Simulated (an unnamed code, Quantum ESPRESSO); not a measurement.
# 1T-NbSSe, 1 layer in an electric field, part 2 of 5

How does 1T-NbSSe, 1 layer respond to a gate-like field without added charge?

Quantum ESPRESSO 7.5; plane-wave DFT, LDA, GBRV ultrasoft pseudopotentials; geometry and cross-check by the unnamed code with PAW datasets.

So far: The starting structure; Relaxation with the unnamed code.

**3. Ground state: no field**

The zero-field run is the reference. tefield and dipfield are on already, so that all runs share k-points and boundary.

Level of this step: plane-wave DFT, LDA, GBRV ultrasoft pseudopotentials (Quantum ESPRESSO 7.5).

f0.in

```
&control
  prefix = 'f0'
  outdir = './out'
  pseudo_dir = './pseudo'
  calculation = 'scf'
  tprnfor = .true.
  tefield = .true.
  dipfield = .true.
/
&system
  ibrav = 0
  nat = 3
  ntyp = 3
  ecutwfc = 40
  ecutrho = 200
  occupations = 'smearing'
  smearing = 'fd'
  degauss = 0.004
  edir = 3
  emaxpos = 0.97
  eopreg = 0.04
  eamp = 0.0
/
&electrons
  conv_thr = 1e-09
  mixing_beta = 0.4
  electron_maxstep = 120
  mixing_mode = 'plain'
/
ATOMIC_SPECIES
  Se  78.9710  se_lda_v1.uspp.F.UPF
  Nb  92.9064  nb_lda_v1.uspp.F.UPF
  S   32.0600  s_lda_v1.4.uspp.F.UPF
CELL_PARAMETERS angstrom
  3.43812168898801 0.00000000000000 0.00000000000000
  -1.71906084449401 2.97750072396588 -0.00000000000000
  0.00000000000000 0.00000000000000 20.46277376840000
ATOMIC_POSITIONS crystal
  Se  0.666666666667 0.333333333333 0.421952256277
  Nb  -0.000000000000 0.000000000000 0.505326077784
  S   0.333333333333 0.666666666667 0.578270090139
K_POINTS automatic
  12 12 1 0 0 0
```

Command:

```console
$ OMP_NUM_THREADS=1 mpirun -n 4 pw.x -nk 4 -in f0.in > f0.out
```

The program printed:

```text
Program PWSCF v.7.5 starts
[citation notice left out]

     Parallel version (MPI & OpenMP), running on       4 processor cores
     Number of MPI processes:                 4
     Threads/MPI process:                     1

     MPI processes distributed on     1 nodes
[...]
Current dimensions of program PWSCF are:
     Max number of different atomic species (ntypx) = 10
     Max number of k-points (npk) =  40000
     Max angular momentum in pseudopotentials (lmaxx) =  4
     Presently no symmetry can be used with electric field

     K-points division:     npool     =       4
     Subspace diagonalization in iterative solution of the eigenvalue problem:
     a serial algorithm will be used

     G-vector sticks info
     --------------------
     sticks:   dense  smooth     PW     G-vecs:    dense   smooth      PW
     Sum         583     463    151                67717    48185    9275

     Using Slab Decomposition

     bravais-lattice index     =            0
     lattice parameter (alat)  =       6.4971  a.u.
     unit-cell volume          =    1413.6250 (a.u.)^3
     number of atoms/cell      =            3
     number of atomic types    =            3
     number of electrons       =        25.00
     number of Kohn-Sham states=           17
     kinetic-energy cutoff     =      40.0000  Ry
     charge density cutoff     =     200.0000  Ry
     scf convergence threshold =      1.0E-09
     mixing beta               =       0.4000
     number of iterations used =            8  plain     mixing
     Exchange-correlation=  SLA  PZ   NOGX NOGC
                           (   1   1   0   0   0   0   0)

     celldm(1)=   6.497108  celldm(2)=   0.000000  celldm(3)=   0.000000
     celldm(4)=   0.000000  celldm(5)=   0.000000  celldm(6)=   0.000000

     crystal axes: (cart. coord. in units of alat)
               a(1) = (   1.000000   0.000000   0.000000 )
               a(2) = (  -0.500000   0.866025  -0.000000 )
               a(3) = (   0.000000   0.000000   5.951731 )

     reciprocal axes: (cart. coord. in units 2 pi/alat)
               b(1) = (  1.000000  0.577350 -0.000000 )
               b(2) = (  0.000000  1.154701  0.000000 )
               b(3) = ( -0.000000  0.000000  0.168018 )

     PseudoPot. # 1 for Se read from file:
     ./pseudo/se_lda_v1.uspp.F.UPF
     Pseudo is Ultrasoft + core correction, Zval =  6.0
     Generated by new atomic code, or converted to UPF format
     Using radial grid of  877 points,  6 beta functions with:
                l(1) =   0
                l(2) =   0
                l(3) =   1
                l(4) =   1
                l(5) =   2
                l(6) =   2
     Q(r) pseudized with  8 coefficients,  rinner =    1.300   1.300   1.300
                                                       1.300   1.300

     PseudoPot. # 2 for Nb read from file:
     ./pseudo/nb_lda_v1.uspp.F.UPF
     Pseudo is Ultrasoft + core correction, Zval = 13.0
     Generated by new atomic code, or converted to UPF format
     Using radial grid of  887 points,  6 beta functions with:
                l(1) =   0
                l(2) =   0
                l(3) =   1
                l(4) =   1
                l(5) =   2
                l(6) =   2
     Q(r) pseudized with  6 coefficients,  rinner =    1.000   1.000   1.000
                                                       1.000   1.000

     PseudoPot. # 3 for S  read from file:
     ./pseudo/s_lda_v1.4.uspp.F.UPF
     Pseudo is Ultrasoft + core correction, Zval =  6.0
     Generated by new atomic code, or converted to UPF format
     Using radial grid of  907 points,  6 beta functions with:
                l(1) =   0
                l(2) =   0
                l(3) =   1
                l(4) =   1
                l(5) =   2
                l(6) =   2
     Q(r) pseudized with  8 coefficients,  rinner =    1.300   1.300   1.300
                                                       1.300   1.300

     atomic species   valence    mass     pseudopotential
     Se                6.00    78.97100     Se( 1.00)
     Nb               13.00    92.90640     Nb( 1.00)
     S                 6.00    32.06000     S ( 1.00)

     No symmetry found

   Cartesian axes

     site n.     atom                  positions (alat units)
         1        Se     tau(   1) = (   0.5000000   0.2886751   2.5113461  )
         2        Nb     tau(   2) = (   0.0000000   0.0000000   3.0075646  )
         3        S      tau(   3) = (  -0.0000000   0.5773503   3.4417077  )

     number of k points=    74  Fermi-Dirac smearing, width (Ry)=  0.0040
                       cart. coord. in units 2pi/alat
        k(    1) = (   0.0000000   0.0000000   0.0000000), wk =   0.0138889
        k(    2) = (   0.0000000   0.0962250   0.0000000), wk =   0.0277778
        k(    3) = (   0.0000000   0.1924501   0.0000000), wk =   0.0277778
        k(    4) = (   0.0000000   0.2886751   0.0000000), wk =   0.0277778
        k(    5) = (   0.0000000   0.3849002   0.0000000), wk =   0.0277778
        k(    6) = (   0.0000000   0.4811252   0.0000000), wk =   0.0277778
        k(    7) = (   0.0000000  -0.5773503   0.0000000), wk =   0.0138889
        k(    8) = (   0.0833333   0.0481125   0.0000000), wk =   0.0277778
        k(    9) = (   0.0833333   0.1443376   0.0000000), wk =   0.0277778
        k(   10) = (   0.0833333   0.2405626   0.0000000), wk =   0.0277778
[...]
k(   74) = (  -0.5000000  -0.8660254   0.0000000), wk =   0.0138889

     Dense  grid:    67717 G-vectors     FFT dimensions: (  30,  30, 180)

     Smooth grid:    48185 G-vectors     FFT dimensions: (  27,  27, 160)

     Initial potential from superposition of free atoms

     starting charge      24.9977, renormalised to      25.0000

     negative rho (up, down):  2.701E-03 0.000E+00

     Adding external electric field

     Computed dipole along edir(3) :
        Dipole                0.0001 Ry au,          0.0003 Debye
        Dipole field          0.0000 Ry au,

        Potential amp.       -0.0001 Ry
        Total length         37.1223 bohr

     Starting wfcs are   21 randomized atomic wfcs

     Self-consistent Calculation

     iteration #  1     ecut=    40.00 Ry     beta= 0.40
     Davidson diagonalization with overlap
     ethr =  1.00E-02,  avg # of iterations =  2.3

     negative rho (up, down):  2.681E-03 0.000E+00

     Adding external electric field

     Computed dipole along edir(3) :
        Dipole               -0.0556 Ry au,         -0.1414 Debye
        Dipole field         -0.0005 Ry au,

        Potential amp.        0.0367 Ry
        Total length         37.1223 bohr

     total energy              =    -185.41484048 Ry
     estimated scf accuracy    <       0.46169856 Ry

     iteration #  2     ecut=    40.00 Ry     beta= 0.40
[...]
negative rho (up, down):  2.811E-03 0.000E+00

[...]
Dipole               -0.0985 Ry au,         -0.2504 Debye
[...]
total energy              =    -185.45293073 Ry
     estimated scf accuracy    <       0.78930308 Ry

     iteration #  3     ecut=    40.00 Ry     beta= 0.40
[...]
negative rho (up, down):  2.845E-03 0.000E+00

[...]
Dipole                0.1128 Ry au,          0.2866 Debye
[...]
total energy              =    -185.55747543 Ry
     estimated scf accuracy    <       0.04050502 Ry

     iteration #  4     ecut=    40.00 Ry     beta= 0.40
[...]
negative rho (up, down):  2.880E-03 0.000E+00

[...]
Dipole               -0.0473 Ry au,         -0.1201 Debye
[...]
total energy              =    -185.55861538 Ry
     estimated scf accuracy    <       0.11589846 Ry

     iteration #  5     ecut=    40.00 Ry     beta= 0.40
[...]
negative rho (up, down):  2.878E-03 0.000E+00

[...]
Dipole               -0.0456 Ry au,         -0.1159 Debye
[...]
total energy              =    -185.56790783 Ry
     estimated scf accuracy    <       0.00252473 Ry

     iteration #  6     ecut=    40.00 Ry     beta= 0.40
[...]
negative rho (up, down):  2.900E-03 0.000E+00

[...]
Dipole               -0.0426 Ry au,         -0.1084 Debye
[...]
total energy              =    -185.56843076 Ry
     estimated scf accuracy    <       0.00052110 Ry

     iteration #  7     ecut=    40.00 Ry     beta= 0.40
[...]
negative rho (up, down):  2.903E-03 0.000E+00

[...]
Dipole               -0.0412 Ry au,         -0.1047 Debye
[...]
total energy              =    -185.56845621 Ry
     estimated scf accuracy    <       0.00014688 Ry

     iteration #  8     ecut=    40.00 Ry     beta= 0.40
[...]
negative rho (up, down):  2.902E-03 0.000E+00

[...]
Dipole               -0.0412 Ry au,         -0.1047 Debye
[...]
total energy              =    -185.56849534 Ry
     estimated scf accuracy    <       0.00003640 Ry

     iteration #  9     ecut=    40.00 Ry     beta= 0.40
[...]
negative rho (up, down):  2.901E-03 0.000E+00

[...]
Dipole               -0.0416 Ry au,         -0.1057 Debye
[...]
total energy              =    -185.56851053 Ry
     estimated scf accuracy    <       0.00000713 Ry

     iteration # 10     ecut=    40.00 Ry     beta= 0.40
[...]
negative rho (up, down):  2.901E-03 0.000E+00

[...]
Dipole               -0.0416 Ry au,         -0.1058 Debye
[...]
total energy              =    -185.56851223 Ry
     estimated scf accuracy    <       0.00000035 Ry

     iteration # 11     ecut=    40.00 Ry     beta= 0.40
[...]
negative rho (up, down):  2.901E-03 0.000E+00

[...]
Dipole               -0.0416 Ry au,         -0.1057 Debye
[...]
total energy              =    -185.56851243 Ry
     estimated scf accuracy    <       0.00000001 Ry

     iteration # 12     ecut=    40.00 Ry     beta= 0.40
[...]
negative rho (up, down):  2.901E-03 0.000E+00

[...]
Dipole               -0.0416 Ry au,         -0.1058 Debye
[...]
End of self-consistent calculation

          k = 0.0000 0.0000 0.0000 (  6125 PWs)   bands (ev):

   -56.4765 -32.5674 -32.5076 -32.5076 -14.9999 -13.9011  -6.3342  -4.2411
    -4.2411  -3.2408  -1.0136  -1.0136  -0.9427  -0.9427  -0.6396   2.7818
     2.7818

          k = 0.0000 0.0962 0.0000 (  6107 PWs)   bands (ev):

   -56.4749 -32.5634 -32.5267 -32.5119 -14.9155 -13.8803  -6.2190  -4.5689
    -4.1981  -2.9654  -1.9454  -1.5960  -0.8353  -0.3555  -0.2610   2.3836
     2.7305

          k = 0.0000 0.1925 0.0000 (  6067 PWs)   bands (ev):

   -56.4705 -32.5790 -32.5520 -32.5236 -14.6776 -13.8205  -5.9007  -5.0539
    -4.1091  -3.2474  -2.6134  -2.0851  -1.0264   0.0969   0.1417   1.9339
     2.6718

          k = 0.0000 0.2887 0.0000 (  6059 PWs)   bands (ev):

   -56.4645 -32.6489 -32.5395 -32.5369 -14.3383 -13.7236  -5.6391  -5.2204
    -4.4531  -4.0782  -2.6975  -2.3405  -1.3624   0.3811   0.4431   2.0987
     2.7328

          k = 0.0000 0.3849 0.0000 (  6041 PWs)   bands (ev):

   -56.4584 -32.7181 -32.5554 -32.5217 -14.0132 -13.5655  -5.9337  -5.3488
    -4.7485  -4.1585  -3.1082  -2.3617  -1.6508   0.6207   0.7461   2.7417
     2.8770

          k = 0.0000 0.4811 0.0000 (  6016 PWs)   bands (ev):

   -56.4540 -32.7681 -32.5670 -32.5105 -13.8420 -13.3390  -6.5261  -5.4166
    -4.6091  -4.2662  -3.3530  -2.2967  -1.8196   0.7617   1.1716   2.9956
     3.3889

[...]
the Fermi energy is    -0.9284 ev

!    total energy              =    -185.56851245 Ry
     estimated scf accuracy    <          9.9E-10 Ry
     smearing contrib. (-TS)   =      -0.00139775 Ry
     internal energy E=F+TS    =    -185.56711470 Ry

     The total energy is F=E-TS. E is the sum of the following terms:
     one-electron contribution =    -897.53626828 Ry
     hartree contribution      =     449.04054332 Ry
     xc contribution           =     -55.95479655 Ry
     ewald contribution        =     318.88339142 Ry
     electric field correction =       0.00001540 Ry

     convergence has been achieved in  12 iterations

     negative rho (up, down):  2.901E-03 0.000E+00

     Forces acting on atoms (cartesian axes, Ry/au):

     atom    1 type  1   force =    -0.00000022   -0.00000012    0.02252572
     atom    2 type  2   force =     0.00000008    0.00000013   -0.00059319
     atom    3 type  3   force =     0.00000013   -0.00000001   -0.02193252

     Total force =     0.031445     Total SCF correction =     0.000075

[...]
=------------------------------------------------------------------------------=
   JOB DONE.
=------------------------------------------------------------------------------=
[key lines of the parts left out:]
Dipole field         -0.0004 Ry au,
```

This step gave:

- free energy: -2524.7882 eV
- energy at zero smearing: -2524.7787 eV
- Fermi energy: -0.9284 eV
- dipole along the normal: -0.02203 e·Å

The run needed 12 iterations to bring the estimated error under 1e-09 Ry; the largest force on any atom, held or free, is 0.58 eV/Å.

**4. Electrostatic potential**

The vacuum level is read from the electrostatic potential (plot_num = 11), averaged over planes.

f0.pot.in

```
&inputpp
  prefix = 'f0'
  outdir = './out'
  filplot = 'f0.pot.dat'
  plot_num = 11
/
```

Command:

```console
$ OMP_NUM_THREADS=1 mpirun -n 4 pp.x -in f0.pot.in > f0.pot.out
```

This step gave:

* work function of the upper face: 5.528 eV
* slope of the potential above: 8.27e-6 eV/Å
* upper vacuum line continued to the top atoms, over the Fermi level: 5.528 eV
* work function of the lower face: 5.139 eV
* slope of the potential below: -2.09e-5 eV/Å
* lower vacuum line continued to the bottom atoms, over the Fermi level: 5.139 eV

The vacuum is flat to 0.1 meV/Å, so its level is well defined. Inside the slab the curve depends on the local part of the pseudopotentials; only the vacuum level has a meaning of its own.

(Part 2 of 5 ends here.)

[Logs are printed without paths, hosts, clocks, repeated set-up lines and the standing remarks that a program may print on its own settings, such as how far it seeks lower states.]

[Hosts, paths, dates, database ids (printed as entryN), source tags and the programs' standing remarks are cut or masked in the printed files.]

[Maps of the electrostatic potential energy from the unnamed code leave out the sawtooth potential of an applied field or a dipole correction, so their vacuum need not be flat; planar profiles and work functions include it.]
